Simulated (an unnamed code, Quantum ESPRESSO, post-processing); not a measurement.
# Ni(111), 5 layers against a metal electrode, part 5 of 7

Aim: potential against charge for Ni(111), 5 layers facing a metal electrode, and the capacitance that follows.

Quantum ESPRESSO 7.5; plane-wave DFT, PBEsol, GBRV ultrasoft pseudopotentials; geometry by the unnamed code with PAW datasets.

So far. Step 7 (Self-consistent run): The electrode's potential over the Fermi level goes from 3.984 to 5.168 eV, the far face's from 5.170 to 5.181 eV. Step 8 (Ground state: charge 0.008 e): The electrode's potential over the Fermi level goes from 5.168 to 6.366 eV, the far face's from 5.181 to 5.187 eV.

**9. Ground state: charge 0.0161 e**

q4.in reads:

```
&control
  prefix = 'q4'
  outdir = './out'
  pseudo_dir = './pseudo'
  calculation = 'scf'
  tprnfor = .true.
/
&system
  ibrav = 0
  nat = 5
  ntyp = 1
  ecutwfc = 40
  ecutrho = 200
  occupations = 'smearing'
  smearing = 'mv'
  degauss = 0.02
  assume_isolated = 'esm'
  esm_bc = 'bc3'
  tot_charge = 0.0161
  nspin = 2
  starting_magnetization(1) = 0.12
/
&electrons
  conv_thr = 1e-08
  mixing_beta = 0.4
  electron_maxstep = 120
  mixing_mode = 'local-TF'
  startingpot = 'file'
/
ATOMIC_SPECIES
  Ni  58.6934  ni_pbesol_v1.4.uspp.F.UPF
CELL_PARAMETERS angstrom
  2.48901586975992 0.00000000000000 0.00000000000000
  1.24450793487996 2.15555097363471 0.00000000000000
  0.00000000000000 0.00000000000000 23.12909179020000
ATOMIC_POSITIONS crystal
  Ni  0.666666666667 0.666666666667 -0.110250614693
  Ni  0.000000000000 0.000000000000 -0.022384088593
  Ni  0.333333333333 0.333333333333 0.065482437507
  Ni  0.666666666667 0.666666666667 0.153310436411
  Ni  -0.000000000000 0.000000000000 0.239957393810
K_POINTS automatic
  12 12 1 0 0 0
```

Command:

```
$ cp -r out/q3.save out/q4.save
$ OMP_NUM_THREADS=1 mpirun -n 8 pw.x -nk 8 -in q4.in > q4.out
```

The log of the run:

```text
[banner, memory and clock lines left out]
Program PWSCF v.7.5 starts
[...]
Message from routine setup:
[...]
number of electrons       =        89.98
     number of Kohn-Sham states=           54
     kinetic-energy cutoff     =      40.0000  Ry
     charge density cutoff     =     200.0000  Ry
[...]
number of k points=    19  Marzari-Vanderbilt smearing, width (Ry)=  0.0200
[...]
Dense  grid:    40109 G-vectors     FFT dimensions: (  24,  24, 200)
[...]
The initial density is read from file :
[...]
negative rho (up, down):  2.209E-04 2.757E-04
     Starting wfcs are   65 randomized atomic wfcs
[...]
negative rho (up, down):  3.212E-04 3.217E-04
[...]
estimated scf accuracy    <      10.55858271 Ry
     total magnetization       =     3.53 Bohr mag/cell
     absolute magnetization    =     4.07 Bohr mag/cell
[...]
negative rho (up, down):  4.247E-04 4.546E-04
[...]
estimated scf accuracy    <      16.54148489 Ry
     total magnetization       =     2.85 Bohr mag/cell
     absolute magnetization    =     3.40 Bohr mag/cell
[...]
negative rho (up, down):  4.412E-04 4.390E-04
[...]
estimated scf accuracy    <       2.15206076 Ry
     total magnetization       =     3.49 Bohr mag/cell
     absolute magnetization    =     4.00 Bohr mag/cell
[...]
negative rho (up, down):  4.622E-04 4.613E-04
[...]
estimated scf accuracy    <       0.21850800 Ry
     total magnetization       =     3.55 Bohr mag/cell
     absolute magnetization    =     4.06 Bohr mag/cell
[...]
negative rho (up, down):  4.395E-04 4.382E-04
[...]
estimated scf accuracy    <       0.11372155 Ry
     total magnetization       =     3.56 Bohr mag/cell
     absolute magnetization    =     4.08 Bohr mag/cell
[...]
negative rho (up, down):  3.561E-04 3.538E-04
[...]
estimated scf accuracy    <       0.06025357 Ry
     total magnetization       =     3.58 Bohr mag/cell
     absolute magnetization    =     4.10 Bohr mag/cell
[...]
negative rho (up, down):  2.723E-04 2.777E-04
[...]
estimated scf accuracy    <       0.05976960 Ry
     total magnetization       =     3.58 Bohr mag/cell
     absolute magnetization    =     4.11 Bohr mag/cell
[...]
negative rho (up, down):  1.438E-04 1.645E-04
[...]
estimated scf accuracy    <       0.12379068 Ry
     total magnetization       =     3.59 Bohr mag/cell
     absolute magnetization    =     4.12 Bohr mag/cell
[...]
negative rho (up, down):  6.158E-05 8.582E-05
[...]
estimated scf accuracy    <       0.02953015 Ry
     total magnetization       =     3.59 Bohr mag/cell
     absolute magnetization    =     4.12 Bohr mag/cell
[...]
negative rho (up, down):  3.091E-05 5.213E-05
[...]
estimated scf accuracy    <       0.01360081 Ry
     total magnetization       =     3.60 Bohr mag/cell
     absolute magnetization    =     4.13 Bohr mag/cell
[...]
negative rho (up, down):  1.555E-05 3.224E-05
[...]
estimated scf accuracy    <       0.00265436 Ry
     total magnetization       =     3.60 Bohr mag/cell
     absolute magnetization    =     4.14 Bohr mag/cell
[...]
negative rho (up, down):  2.062E-05 4.138E-05
[...]
estimated scf accuracy    <       0.00015338 Ry
     total magnetization       =     3.60 Bohr mag/cell
     absolute magnetization    =     4.14 Bohr mag/cell
[...]
negative rho (up, down):  2.366E-05 4.729E-05
[...]
estimated scf accuracy    <       0.00095670 Ry
     total magnetization       =     3.60 Bohr mag/cell
     absolute magnetization    =     4.14 Bohr mag/cell
[...]
negative rho (up, down):  3.771E-05 6.938E-05
[...]
estimated scf accuracy    <       0.00036713 Ry
     total magnetization       =     3.60 Bohr mag/cell
     absolute magnetization    =     4.14 Bohr mag/cell
[...]
negative rho (up, down):  4.791E-05 8.349E-05
[...]
estimated scf accuracy    <       0.00010211 Ry
     total magnetization       =     3.60 Bohr mag/cell
     absolute magnetization    =     4.14 Bohr mag/cell
[...]
negative rho (up, down):  6.261E-05 1.035E-04
[...]
estimated scf accuracy    <       0.00028252 Ry
     total magnetization       =     3.60 Bohr mag/cell
     absolute magnetization    =     4.14 Bohr mag/cell
[...]
negative rho (up, down):  1.270E-04 1.797E-04
[...]
estimated scf accuracy    <       0.00037218 Ry
     total magnetization       =     3.60 Bohr mag/cell
     absolute magnetization    =     4.14 Bohr mag/cell
[...]
negative rho (up, down):  1.097E-04 1.615E-04
[...]
estimated scf accuracy    <       0.00012446 Ry
     total magnetization       =     3.60 Bohr mag/cell
     absolute magnetization    =     4.14 Bohr mag/cell
[...]
negative rho (up, down):  1.635E-04 2.190E-04
[...]
estimated scf accuracy    <       0.00015187 Ry
     total magnetization       =     3.60 Bohr mag/cell
     absolute magnetization    =     4.14 Bohr mag/cell
[...]
negative rho (up, down):  1.951E-04 2.512E-04
[...]
estimated scf accuracy    <       0.00000669 Ry
     total magnetization       =     3.60 Bohr mag/cell
     absolute magnetization    =     4.14 Bohr mag/cell
[...]
negative rho (up, down):  2.001E-04 2.566E-04
[...]
estimated scf accuracy    <       0.00000989 Ry
     total magnetization       =     3.60 Bohr mag/cell
     absolute magnetization    =     4.14 Bohr mag/cell
[...]
negative rho (up, down):  2.155E-04 2.720E-04
[...]
estimated scf accuracy    <       0.00000112 Ry
     total magnetization       =     3.60 Bohr mag/cell
     absolute magnetization    =     4.14 Bohr mag/cell
[...]
negative rho (up, down):  2.140E-04 2.706E-04
[...]
estimated scf accuracy    <       0.00000016 Ry
     total magnetization       =     3.60 Bohr mag/cell
     absolute magnetization    =     4.14 Bohr mag/cell
[...]
negative rho (up, down):  2.141E-04 2.707E-04
[...]
estimated scf accuracy    <       0.00000059 Ry
     total magnetization       =     3.60 Bohr mag/cell
     absolute magnetization    =     4.14 Bohr mag/cell
[...]
negative rho (up, down):  2.159E-04 2.727E-04
[...]
estimated scf accuracy    <       0.00000030 Ry
     total magnetization       =     3.60 Bohr mag/cell
     absolute magnetization    =     4.14 Bohr mag/cell
[...]
negative rho (up, down):  2.227E-04 2.795E-04
[...]
estimated scf accuracy    <       0.00000007 Ry
     total magnetization       =     3.60 Bohr mag/cell
     absolute magnetization    =     4.14 Bohr mag/cell
[...]
negative rho (up, down):  2.253E-04 2.821E-04
[...]
the Fermi energy is    -7.5916 ev
!    total energy              =   -1715.30022918 Ry
     estimated scf accuracy    <          5.1E-09 Ry
     smearing contrib. (-TS)   =      -0.00022181 Ry
     internal energy E=F+TS    =   -1715.30000737 Ry
[...]
one-electron contribution = -169478.64296900 Ry
     hartree contribution      =   84712.93130407 Ry
     xc contribution           =    -175.75007911 Ry
     ewald contribution        =   83226.16173667 Ry
     total magnetization       =     3.60 Bohr mag/cell
     absolute magnetization    =     4.14 Bohr mag/cell
     convergence has been achieved in  27 iterations
     negative rho (up, down):  2.253E-04 2.821E-04
[...]
Total force =     0.024253     Total SCF correction =     0.000501
[...]
```

This step gave:

* Fermi energy: -7.592 eV
* magnetization: 3.6 μB
* site moments: 0.7726, 0.7736, 0.7314, 0.7751, 0.7777 μB
* vacuum line at the lower end of the cell, over the Fermi level: 5.180 eV
* slope of the potential above: 0.5434 eV/Å
* vacuum line at the upper end of the cell, over the Fermi level: 7.592 eV

The electrode's potential over the Fermi level goes from 6.366 to 7.592 eV, the far face's from 5.187 to 5.180 eV.

**10. Self-consistent run: charge 0.0322 e**

q5.in, as its differences from the input of step 9:

```diff
@@ -1,3 +1,3 @@
 &control
-  prefix = 'q4'
+  prefix = 'q5'
   outdir = './out'
@@ -18,3 +18,3 @@
   esm_bc = 'bc3'
-  tot_charge = 0.0161
+  tot_charge = 0.0322
   nspin = 2
```

Command:

```
$ cp -r out/q4.save out/q5.save
$ OMP_NUM_THREADS=1 mpirun -n 8 pw.x -nk 8 -in q5.in > q5.out
```

The log of the run:

```text
[banner, memory and clock lines left out]
Program PWSCF v.7.5 starts
[...]
Message from routine setup:
[...]
number of electrons       =        89.97
     number of Kohn-Sham states=           54
     kinetic-energy cutoff     =      40.0000  Ry
     charge density cutoff     =     200.0000  Ry
[...]
number of k points=    19  Marzari-Vanderbilt smearing, width (Ry)=  0.0200
[...]
Dense  grid:    40109 G-vectors     FFT dimensions: (  24,  24, 200)
[...]
The initial density is read from file :
[...]
negative rho (up, down):  2.253E-04 2.820E-04
     Starting wfcs are   65 randomized atomic wfcs
[...]
negative rho (up, down):  6.853E-04 6.499E-04
[...]
estimated scf accuracy    <      30.66261496 Ry
     total magnetization       =     2.70 Bohr mag/cell
     absolute magnetization    =     3.25 Bohr mag/cell
[...]
negative rho (up, down):  1.173E-03 1.131E-03
[...]
estimated scf accuracy    <      15.29185420 Ry
     total magnetization       =     2.86 Bohr mag/cell
     absolute magnetization    =     3.32 Bohr mag/cell
[...]
negative rho (up, down):  1.161E-03 1.160E-03
[...]
estimated scf accuracy    <       4.34164796 Ry
     total magnetization       =     3.19 Bohr mag/cell
     absolute magnetization    =     3.64 Bohr mag/cell
[...]
negative rho (up, down):  8.755E-04 9.147E-04
[...]
estimated scf accuracy    <       1.59133320 Ry
     total magnetization       =     3.42 Bohr mag/cell
     absolute magnetization    =     3.89 Bohr mag/cell
[...]
negative rho (up, down):  9.089E-04 9.134E-04
[...]
estimated scf accuracy    <       4.44253825 Ry
     total magnetization       =     3.49 Bohr mag/cell
     absolute magnetization    =     3.98 Bohr mag/cell
[...]
negative rho (up, down):  8.869E-04 8.546E-04
[...]
estimated scf accuracy    <       0.28913933 Ry
     total magnetization       =     3.57 Bohr mag/cell
     absolute magnetization    =     4.07 Bohr mag/cell
[...]
negative rho (up, down):  6.438E-04 6.197E-04
[...]
estimated scf accuracy    <       0.45635677 Ry
     total magnetization       =     3.58 Bohr mag/cell
     absolute magnetization    =     4.08 Bohr mag/cell
[...]
negative rho (up, down):  2.820E-04 2.811E-04
[...]
estimated scf accuracy    <       0.55753090 Ry
     total magnetization       =     3.58 Bohr mag/cell
     absolute magnetization    =     4.08 Bohr mag/cell
[...]
negative rho (up, down):  6.296E-05 8.123E-05
[...]
estimated scf accuracy    <       0.24327644 Ry
     total magnetization       =     3.59 Bohr mag/cell
     absolute magnetization    =     4.09 Bohr mag/cell
[...]
negative rho (up, down):  5.693E-06 1.272E-05
[...]
estimated scf accuracy    <       0.14840010 Ry
     total magnetization       =     3.59 Bohr mag/cell
     absolute magnetization    =     4.10 Bohr mag/cell
[...]
negative rho (up, down):  1.902E-06 5.224E-06
[...]
estimated scf accuracy    <       0.03422694 Ry
     total magnetization       =     3.59 Bohr mag/cell
     absolute magnetization    =     4.11 Bohr mag/cell
[...]
negative rho (up, down):  2.551E-06 5.962E-06
[...]
estimated scf accuracy    <       0.00300833 Ry
     total magnetization       =     3.60 Bohr mag/cell
     absolute magnetization    =     4.13 Bohr mag/cell
[...]
negative rho (up, down):  2.460E-06 5.878E-06
[...]
estimated scf accuracy    <       0.00223694 Ry
     total magnetization       =     3.60 Bohr mag/cell
     absolute magnetization    =     4.13 Bohr mag/cell
[...]
negative rho (up, down):  3.387E-06 8.011E-06
[...]
estimated scf accuracy    <       0.00072709 Ry
     total magnetization       =     3.60 Bohr mag/cell
     absolute magnetization    =     4.13 Bohr mag/cell
[...]
negative rho (up, down):  8.310E-06 1.907E-05
[...]
estimated scf accuracy    <       0.00055025 Ry
     total magnetization       =     3.61 Bohr mag/cell
     absolute magnetization    =     4.14 Bohr mag/cell
[...]
negative rho (up, down):  9.364E-06 2.127E-05
[...]
estimated scf accuracy    <       0.00178764 Ry
     total magnetization       =     3.61 Bohr mag/cell
     absolute magnetization    =     4.15 Bohr mag/cell
[...]
negative rho (up, down):  2.615E-05 5.034E-05
[...]
estimated scf accuracy    <       0.00010572 Ry
     total magnetization       =     3.61 Bohr mag/cell
     absolute magnetization    =     4.15 Bohr mag/cell
[...]
negative rho (up, down):  4.889E-05 8.559E-05
[...]
estimated scf accuracy    <       0.00081116 Ry
     total magnetization       =     3.61 Bohr mag/cell
     absolute magnetization    =     4.15 Bohr mag/cell
[...]
negative rho (up, down):  1.183E-04 1.713E-04
[...]
estimated scf accuracy    <       0.00002768 Ry
     total magnetization       =     3.61 Bohr mag/cell
     absolute magnetization    =     4.15 Bohr mag/cell
[...]
negative rho (up, down):  1.930E-04 2.511E-04
[...]
estimated scf accuracy    <       0.00021739 Ry
     total magnetization       =     3.61 Bohr mag/cell
     absolute magnetization    =     4.15 Bohr mag/cell
[...]
negative rho (up, down):  2.024E-04 2.617E-04
[...]
estimated scf accuracy    <       0.00002249 Ry
     total magnetization       =     3.61 Bohr mag/cell
     absolute magnetization    =     4.15 Bohr mag/cell
[...]
negative rho (up, down):  2.032E-04 2.633E-04
[...]
estimated scf accuracy    <       0.00000409 Ry
     total magnetization       =     3.61 Bohr mag/cell
     absolute magnetization    =     4.15 Bohr mag/cell
[...]
negative rho (up, down):  2.048E-04 2.651E-04
[...]
estimated scf accuracy    <       0.00000030 Ry
     total magnetization       =     3.61 Bohr mag/cell
     absolute magnetization    =     4.15 Bohr mag/cell
[...]
negative rho (up, down):  2.036E-04 2.640E-04
[...]
estimated scf accuracy    <       0.00000022 Ry
     total magnetization       =     3.61 Bohr mag/cell
     absolute magnetization    =     4.15 Bohr mag/cell
[...]
negative rho (up, down):  2.121E-04 2.727E-04
[...]
estimated scf accuracy    <       0.00000088 Ry
     total magnetization       =     3.61 Bohr mag/cell
     absolute magnetization    =     4.15 Bohr mag/cell
[...]
negative rho (up, down):  2.186E-04 2.794E-04
[...]
estimated scf accuracy    <       0.00000038 Ry
     total magnetization       =     3.61 Bohr mag/cell
     absolute magnetization    =     4.15 Bohr mag/cell
[...]
negative rho (up, down):  2.238E-04 2.845E-04
[...]
estimated scf accuracy    <       0.00000020 Ry
     total magnetization       =     3.61 Bohr mag/cell
     absolute magnetization    =     4.15 Bohr mag/cell
[...]
negative rho (up, down):  2.308E-04 2.915E-04
[...]
estimated scf accuracy    <       0.00000001 Ry
     total magnetization       =     3.61 Bohr mag/cell
     absolute magnetization    =     4.15 Bohr mag/cell
[...]
negative rho (up, down):  2.309E-04 2.916E-04
[...]
estimated scf accuracy    <       0.00000007 Ry
     total magnetization       =     3.61 Bohr mag/cell
     absolute magnetization    =     4.15 Bohr mag/cell
[...]
negative rho (up, down):  2.330E-04 2.937E-04
[...]
the Fermi energy is   -10.0582 ev
!    total energy              =   -1715.28979537 Ry
     estimated scf accuracy    <          5.2E-09 Ry
     smearing contrib. (-TS)   =      -0.00021087 Ry
     internal energy E=F+TS    =   -1715.28958450 Ry
[...]
one-electron contribution = -169462.34234467 Ry
     hartree contribution      =   84696.63466158 Ry
     xc contribution           =    -175.74363809 Ry
     ewald contribution        =   83226.16173667 Ry
     total magnetization       =     3.61 Bohr mag/cell
     absolute magnetization    =     4.15 Bohr mag/cell
     convergence has been achieved in  30 iterations
     negative rho (up, down):  2.330E-04 2.937E-04
[...]
Total force =     0.023993     Total SCF correction =     0.000855
[...]
```

This step gave:

- Fermi energy: -10.06 eV
- magnetization: 3.61 μB
- absolute magnetization: 4.15 μB
- site moments: 0.7735, 0.7741, 0.7319, 0.7775, 0.7839 μB
- vacuum line at the lower end of the cell, over the Fermi level: 5.191 eV
- slope of the potential above: 1.087 eV/Å
- vacuum line at the upper end of the cell, over the Fermi level: 10.06 eV

The electrode's potential over the Fermi level goes from 7.592 to 10.058 eV, the far face's from 5.180 to 5.191 eV.

Gauss's law asks for a slope of 180.95 q/A = 1.086 eV/Å in the gap; the run gives 1.087.

Each curve counts from the Fermi level of its own run.

The potential energy (potential at -0.0161 e) oscillates, so the rows of the table below give means over windows of 2.02 Å about each position, cut where the curve ends. Its maxima inside the range that stand out by 2 % of the span (Å: eV): -1.5: -0.0861, 0.5: -0.177, 2.5: -0.160, 4.5: -0.338, 7.8: 4.67. Its minima: -2.5: -25.2, -0.5: -25.0, 1.5: -25.3, 3.6: -25.2, 5.5: -25.2.

The runs together. The potential energy by z; means over each step:

| z (Å) | potential at -0.0161 e (eV) | potential at -0.008 e (eV) | potential at 0 e (eV) | potential at 0.008 e (eV) | potential at 0.0161 e (eV) | potential at 0.0322 e (eV) |
| --- | --- | --- | --- | --- | --- | --- |
| -10.55 | 5.18 | 5.17 | 5.18 | 5.19 | 5.18 | 5.19 |
| -8.53 | 5.18 | 5.17 | 5.18 | 5.19 | 5.18 | 5.19 |
| -6.51 | 5.17 | 5.17 | 5.18 | 5.18 | 5.18 | 5.19 |
| -4.49 | 4.39 | 4.39 | 4.40 | 4.40 | 4.40 | 4.41 |
| -2.47 | -10.7 | -10.7 | -10.7 | -10.7 | -10.7 | -10.7 |
| -0.45 | -10.9 | -10.9 | -10.9 | -10.9 | -10.9 | -10.9 |
| 1.57 | -10.9 | -10.9 | -10.9 | -10.9 | -10.9 | -10.9 |
| 3.59 | -10.9 | -10.9 | -10.9 | -10.9 | -10.9 | -10.9 |
| 5.61 | -10.5 | -10.6 | -10.6 | -10.6 | -10.6 | -10.6 |
| 7.63 | 4.30 | 4.46 | 4.62 | 4.80 | 4.99 | 5.38 |
| 9.65 | 3.84 | 4.50 | 5.16 | 5.85 | 6.55 | 7.98 |

**11. Potential against charge, and the capacitance**

This step gave:

* mean capacitance (straight-line fit): 1.987 μF/cm²
* effective gap ε₀/C: 4.457 Å

The electrode's potential less the Fermi level by charge of the slab:

| charge of the slab (1e13 e/cm²) | electrode's potential less the Fermi level (eV) |
| --- | --- |
| -3.00 | 2.80 |
| -1.49 | 3.98 |
| 0.00 | 5.17 |
| 1.49 | 6.37 |
| 3.00 | 7.59 |
| 6.00 | 10.1 |

The differential capacitance by charge of the slab:

| charge of the slab (1e13 e/cm²) | differential capacitance (μF/cm²) |
| --- | --- |
| -2.25 | 2.04 |
| -0.75 | 2.02 |
| 0.75 | 1.99 |
| 2.25 | 1.97 |
| 4.50 | 1.95 |

(Continued in part 6 of 7.)

[Logs are printed without paths, hosts, clocks, repeated set-up lines and the standing remarks that a program may print on its own settings, such as how far it seeks lower states.]

[Hosts, paths, dates, database ids (printed as entryN), source tags and the programs' standing remarks are cut or masked in the printed files.]

[Maps of the electrostatic potential energy from the unnamed code leave out the sawtooth potential of an applied field or a dipole correction, so their vacuum need not be flat; planar profiles and work functions include it.]
